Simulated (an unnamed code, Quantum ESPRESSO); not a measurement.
# Work function of Be(0001), 4 layers, one monolayer of H on fcc sites, part 3 of 6

Aim: the work function of each face of Be(0001), 4 layers, one monolayer of H on fcc sites, and how it moves with functional, pseudopotentials and boundary condition.

Quantum ESPRESSO 7.5; plane-wave DFT, PBE, GBRV ultrasoft pseudopotentials; geometry and cross-check by the unnamed code with PAW datasets.

So far. Step 4 (Electrostatic potential): The vacuum is flat to 0.1 meV/Å, so its level is well defined. Inside the slab the curve depends on the local part of the pseudopotentials; only the vacuum level has a meaning of its own. Step 5 (Density by pp.x): The density integrates to 17.000 electrons, as the 17 of the input ask.

## 6. Projected density of states

Projections on atomic orbitals tell which layers and orbitals hold the states near the zero of energy.

pdos.in

```
&projwfc
  prefix = 'scf'
  outdir = './out'
  filpdos = 'pdos'
  Emin = -8.502
  Emax = 3.498
  DeltaE = 0.1
  ngauss = 0
  degauss = 0.01
/
```

Started as:

```console
$ OMP_NUM_THREADS=1 mpirun -n 2 projwfc.x -in pdos.in > pdos.out
```

The program printed:

```text
[banner, memory and clock lines left out]
Program PROJWFC v.7.5 starts

          URL

     ./out/scf.save/

     IMPORTANT: XC functional enforced from input :
     Exchange-correlation= PBE
                           (   1   4   3   4   0   0   0)
     Any further DFT definition will be discarded
     Please, verify this is what you really want

     negative rho (up, down):  1.241E-04 0.000E+00

     Adding external electric field

     Computed dipole along edir(3) :
        Dipole                0.0619 Ry au,          0.1574 Debye
        Dipole field          0.0010 Ry au,

        Potential amp.       -0.0922 Ry
        Total length         44.2335 bohr

     Gaussian broadening (read from input): ngauss,degauss=   0    0.010000

     Calling projwave ....

  Problem Sizes
  natomwfc =           21
  nbnd     =           13
  nkstot   =           74
  npwx     =         1676
  nkb      =           58

     Atomic states used for projection
     (read from pseudopotential files):

     state #   1: atom   1 (Be ), wfc  1 (l=0 m= 1)
     state #   2: atom   1 (Be ), wfc  2 (l=0 m= 1)
     state #   3: atom   1 (Be ), wfc  3 (l=1 m= 1)
     state #   4: atom   1 (Be ), wfc  3 (l=1 m= 2)
     state #   5: atom   1 (Be ), wfc  3 (l=1 m= 3)
     state #   6: atom   2 (Be ), wfc  1 (l=0 m= 1)
     state #   7: atom   2 (Be ), wfc  2 (l=0 m= 1)
     state #   8: atom   2 (Be ), wfc  3 (l=1 m= 1)
     state #   9: atom   2 (Be ), wfc  3 (l=1 m= 2)
     state #  10: atom   2 (Be ), wfc  3 (l=1 m= 3)
     state #  11: atom   3 (Be ), wfc  1 (l=0 m= 1)
     state #  12: atom   3 (Be ), wfc  2 (l=0 m= 1)
     state #  13: atom   3 (Be ), wfc  3 (l=1 m= 1)
     state #  14: atom   3 (Be ), wfc  3 (l=1 m= 2)
     state #  15: atom   3 (Be ), wfc  3 (l=1 m= 3)
     state #  16: atom   4 (Be ), wfc  1 (l=0 m= 1)
     state #  17: atom   4 (Be ), wfc  2 (l=0 m= 1)
     state #  18: atom   4 (Be ), wfc  3 (l=1 m= 1)
     state #  19: atom   4 (Be ), wfc  3 (l=1 m= 2)
     state #  20: atom   4 (Be ), wfc  3 (l=1 m= 3)
     state #  21: atom   5 (H  ), wfc  1 (l=0 m= 1)

[... projections of each state ...]
Lowdin Charges:

     Atom #   1: total charge =   3.9764, s =  2.4002,
     Atom #   1: total charge =   3.9764, p =  1.5762, pz=  0.4000, px=  0.5881, py=  0.5881,
     Atom #   2: total charge =   3.9968, s =  2.3277,
     Atom #   2: total charge =   3.9968, p =  1.6690, pz=  0.5579, px=  0.5556, py=  0.5556,
     Atom #   3: total charge =   4.0201, s =  2.3404,
     Atom #   3: total charge =   4.0201, p =  1.6797, pz=  0.5983, px=  0.5407, py=  0.5407,
     Atom #   4: total charge =   4.0078, s =  2.3723,
     Atom #   4: total charge =   4.0078, p =  1.6356, pz=  0.5455, px=  0.5450, py=  0.5450,
     Atom #   5: total charge =   0.9291, s =  0.9291,
     Atom #   5: total charge =   0.9291, p =  0.0000, pz=  0.0000, px=  0.0000, py=  0.0000,
     Spilling Parameter:   0.0041
```

Numbers from this step:

| Property | Result |
| --- | --- |
| spilling of the projection | 0.0041 |

Projected DOS an atom over height of the atomic layer and energy from the Fermi level. Columns are the atomic layers from the bottom up.

Ten even steps from '_' (0.014 states/eV) to '@' (0.584 states/eV), each cell a mean:
```
::......__
::..::::__
::..::--..
++::==@@::
++--::--__
**::::____
%%++==..__
@@==--..__
--..::____
**++##..__
--++++::__
..__..____
--==++..__
==**++::..
::::----::
::::----::
--==--::..
::==--@@++
::::::::..
__..__..__
::++==**::
__....::__
```
Columns: height of the atomic layer (Å) from 8.3 to 14.6 (not evenly spaced); rows upwards: energy from the Fermi level (eV) from -8.00 to 1.40.

The atomic orbitals miss 0.4 % of the occupied states; for empty states the projections can miss much more.

## 7. Ground state: open boundaries by the effective screening medium

Open boundaries by another road: assume_isolated = 'esm' with bc1, the slab centred on z = 0.

esm.in

```
&control
  prefix = 'esm'
  outdir = './out'
  pseudo_dir = './pseudo'
  calculation = 'scf'
  tprnfor = .true.
/
&system
  ibrav = 0
  nat = 5
  ntyp = 2
  ecutwfc = 40
  ecutrho = 200
  occupations = 'smearing'
  smearing = 'mv'
  degauss = 0.02
  assume_isolated = 'esm'
  esm_bc = 'bc1'
/
&electrons
  conv_thr = 1e-07
  mixing_beta = 0.4
  electron_maxstep = 120
  mixing_mode = 'local-TF'
/
ATOMIC_SPECIES
  Be  9.0122  be_pbe_v1.4.uspp.F.UPF
  H   1.0080  h_pbe_v1.4.uspp.F.UPF
CELL_PARAMETERS angstrom
  2.29000000001942 0.00000000000000 0.00000000000000
  1.14500000000971 1.98319817468318 0.00000000000000
  0.00000000000000 0.00000000000000 24.38264500000000
ATOMIC_POSITIONS crystal
  Be  0.666666666667 0.666666666667 -0.128782815882
  Be  -0.000000000000 -0.000000000000 -0.055197074882
  Be  0.666666666667 0.666666666667 0.018034385927
  Be  -0.000000000000 -0.000000000000 0.093354269261
  H   0.333333333333 0.333333333333 0.128782815882
K_POINTS automatic
  12 12 1 0 0 0
```

Started as:

```console
$ OMP_NUM_THREADS=1 mpirun -n 2 pw.x -nk 2 -in esm.in > esm.out
```

The program printed:

```text
[banner, memory and clock lines left out]
Program PWSCF v.7.5 starts
[citation notice left out]

[...]
Message from routine setup:
[...]
bravais-lattice index     =            0
     lattice parameter (alat)  =       4.3275  a.u.
     unit-cell volume          =     747.2725 (a.u.)^3
     number of atoms/cell      =            5
     number of atomic types    =            2
     number of electrons       =        17.00
     number of Kohn-Sham states=           13
     kinetic-energy cutoff     =      40.0000  Ry
     charge density cutoff     =     200.0000  Ry
     scf convergence threshold =      1.0E-07
     mixing beta               =       0.4000
     number of iterations used =            8  local-TF  mixing
     Exchange-correlation=  SLA  PW   PBX  PBC
                           (   1   4   3   4   0   0   0)

     Effective Screening Medium Method
     Boundary Conditions: Vacuum-Slab-Vacuum
     total charge in unit cell        =   0.0000
     grid points for fit at edges     =        4

[...]
PseudoPot. # 1 for Be read from file:
     ./pseudo/be_pbe_v1.4.uspp.F.UPF
     Pseudo is Ultrasoft, Zval =  4.0
     Generated by new atomic code, or converted to UPF format
     Using radial grid of  769 points,  6 beta functions with:
                l(1) =   0
                l(2) =   0
                l(3) =   0
                l(4) =   1
                l(5) =   1
                l(6) =   2
     Q(r) pseudized with 10 coefficients,  rinner =    1.000   1.000   1.000
                                                       1.000   1.000

     PseudoPot. # 2 for H  read from file:
     ./pseudo/h_pbe_v1.4.uspp.F.UPF
     Pseudo is Ultrasoft, Zval =  1.0
     Generated by new atomic code, or converted to UPF format
     Using radial grid of  615 points,  2 beta functions with:
                l(1) =   0
                l(2) =   0
     Q(r) pseudized with  8 coefficients,  rinner =    0.700

     atomic species   valence    mass     pseudopotential
     Be                4.00     9.01220     Be( 1.00)
     H                 1.00     1.00800     H ( 1.00)

      6 Sym. Ops. (no inversion) found

[...]
number of k points=    19  Marzari-Vanderbilt smearing, width (Ry)=  0.0200
[...]
Dense  grid:    35667 G-vectors     FFT dimensions: (  20,  20, 216)

     Smooth grid:    25427 G-vectors     FFT dimensions: (  18,  18, 192)

     Initial potential from superposition of free atoms

     starting charge      16.9994, renormalised to      17.0000

     negative rho (up, down):  1.005E-04 0.000E+00
     Starting wfcs are   21 randomized atomic wfcs

     Self-consistent Calculation

     iteration #  1     ecut=    40.00 Ry     beta= 0.40
     Davidson diagonalization with overlap
     c_bands:  1 eigenvalues not converged
     ethr =  1.00E-02,  avg # of iterations =  5.0

     Threshold (ethr) on eigenvalues was too large:
     Diagonalizing with lowered threshold

     Davidson diagonalization with overlap
     ethr =  8.30E-04,  avg # of iterations =  7.1

     negative rho (up, down):  6.078E-06 0.000E+00

     total energy              =    -114.09557115 Ry
     estimated scf accuracy    <       0.18746983 Ry

     iteration #  2     ecut=    40.00 Ry     beta= 0.40
[...]
negative rho (up, down):  6.058E-07 0.000E+00

[...]
total energy              =    -114.06647450 Ry
     estimated scf accuracy    <       0.12611834 Ry

     iteration #  3     ecut=    40.00 Ry     beta= 0.40
[...]
negative rho (up, down):  2.756E-06 0.000E+00

[...]
total energy              =    -114.07775987 Ry
     estimated scf accuracy    <       0.08134093 Ry

     iteration #  4     ecut=    40.00 Ry     beta= 0.40
[...]
c_bands:  1 eigenvalues not converged
[...]
negative rho (up, down):  5.994E-06 0.000E+00

[...]
total energy              =    -114.06658309 Ry
     estimated scf accuracy    <       0.16608802 Ry

     iteration #  5     ecut=    40.00 Ry     beta= 0.40
[...]
negative rho (up, down):  5.194E-06 0.000E+00

[...]
total energy              =    -114.07307591 Ry
     estimated scf accuracy    <       0.00931875 Ry

     iteration #  6     ecut=    40.00 Ry     beta= 0.40
[...]
c_bands:  2 eigenvalues not converged
     c_bands:  2 eigenvalues not converged
     c_bands:  1 eigenvalues not converged
     c_bands:  3 eigenvalues not converged
     c_bands:  3 eigenvalues not converged
     c_bands:  3 eigenvalues not converged
     c_bands:  2 eigenvalues not converged
[...]
negative rho (up, down):  2.903E-06 0.000E+00

[...]
total energy              =    -114.07574958 Ry
     estimated scf accuracy    <       0.01645543 Ry

[...]
iteration # 27     ecut=    40.00 Ry     beta= 0.40
[...]
negative rho (up, down):  2.216E-04 0.000E+00

[...]
total energy              =    -114.07160730 Ry
     estimated scf accuracy    <       0.00000108 Ry

     iteration # 28     ecut=    40.00 Ry     beta= 0.40
[...]
negative rho (up, down):  1.651E-04 0.000E+00

[...]
total energy              =    -114.07160453 Ry
     estimated scf accuracy    <       0.00000031 Ry

     iteration # 29     ecut=    40.00 Ry     beta= 0.40
[...]
negative rho (up, down):  1.411E-04 0.000E+00

[...]
total energy              =    -114.07160561 Ry
     estimated scf accuracy    <       0.00000016 Ry

     iteration # 30     ecut=    40.00 Ry     beta= 0.40
[...]
negative rho (up, down):  1.227E-04 0.000E+00

[...]
End of self-consistent calculation

          k = 0.0000 0.0000 0.0000 (  3291 PWs)   bands (ev):

  -104.6757-103.9909-103.8181-103.7699 -15.6861 -14.3311 -12.5056 -10.2061
    -7.1041  -2.0708  -0.8175  -0.2297   0.2243

          k = 0.0000 0.0962 0.0000 (  3259 PWs)   bands (ev):

  -104.6747-103.9899-103.8171-103.7690 -15.4904 -14.1322 -12.2992  -9.9801
    -6.8758  -1.8858  -0.5905   0.0092   0.4742

[...]
the Fermi energy is    -4.4611 ev

!    total energy              =    -114.07160581 Ry
     estimated scf accuracy    <       0.00000009 Ry
     smearing contrib. (-TS)   =      -0.00036594 Ry
     internal energy E=F+TS    =    -114.07123987 Ry

     The total energy is F=E-TS. E is the sum of the following terms:
     one-electron contribution =     994.49588106 Ry
     hartree contribution      =    -517.32853951 Ry
     xc contribution           =     -20.98302213 Ry
     ewald contribution        =    -570.25555929 Ry

     convergence has been achieved in  30 iterations

     Forces acting on atoms (cartesian axes, Ry/au):

     atom    1 type  1   force =     0.00000000    0.00000000   -0.00014736
     atom    2 type  1   force =     0.00000000    0.00000000    0.00133861
     atom    3 type  1   force =     0.00000000    0.00000000   -0.00029121
     atom    4 type  1   force =     0.00000000    0.00000000    0.00056654
     atom    5 type  2   force =     0.00000000    0.00000000    0.00009959

     Total force =     0.001493     Total SCF correction =     0.001236
     SCF correction compared to forces is large: reduce conv_thr to get better values

[...]
```

Read from the output:

| Property | Result |
| --- | --- |
| free energy | -1552.0233 eV |
| Fermi energy | -4.461 eV |
| vacuum line at the lower end of the cell, over the Fermi level | 5.117 eV |
| vacuum line at the upper end of the cell, over the Fermi level | 3.805 eV |

The potential energy, planar mean oscillates, so the rows of the table below give means over windows of 1 Å about each position, cut where the curve ends. Its maxima inside the range that stand out by 2 % of the span (Å: eV): -2.3: -1.17, -0.5: -1.53, 1.4: -1.22. Its minima: -3.2: -7.20, -1.4: -7.63, 0.5: -7.96, 2.5: -8.75.

Electrostatic potential energy of an electron; zero at the Fermi level. Table of potential energy, planar mean by z; means over each step:

z (Å), potential energy, planar mean (eV) and a bar from the least value:
```
      -12       5.12 ##############################
      -11       5.12 ##############################
      -10       5.12 ##############################
       -9       5.12 ##############################
       -8       5.12 ##############################
       -7       5.12 ##############################
       -6       5.09 ##############################
       -5       4.68 #############################
       -4       0.08 #################
       -3      -6.27 #
       -2      -3.73 ########
       -1      -5.64 ###
        0      -5.31 ####
        1      -4.37 ######
        2      -6.75 
        3      -4.92 #####
        4       2.76 ########################
        5       3.76 ###########################
        6       3.80 ###########################
        7       3.81 ###########################
        8       3.81 ###########################
        9       3.81 ###########################
       10       3.81 ###########################
       11       3.81 ###########################
       12       3.81 ###########################
```

The vacuum levels are read from the outermost 0.7 Å of the cell on either side.

The run needed 30 iterations to bring the estimated error under 1e-07 Ry; the largest force on any atom, held or free, is 0.03 eV/Å.

The upper level is 3.805 eV against 3.810 eV from the periodic run.

(Continued in part 4 of 6.)

[Logs are printed without paths, hosts, clocks, repeated set-up lines and the standing remarks that a program may print on its own settings, such as how far it seeks lower states.]

[Hosts, paths, dates, database ids (printed as entryN), source tags and the programs' standing remarks are cut or masked in the printed files.]

[Maps of the electrostatic potential energy from the unnamed code leave out the sawtooth potential of an applied field or a dipole correction, so their vacuum need not be flat; planar profiles and work functions include it.]
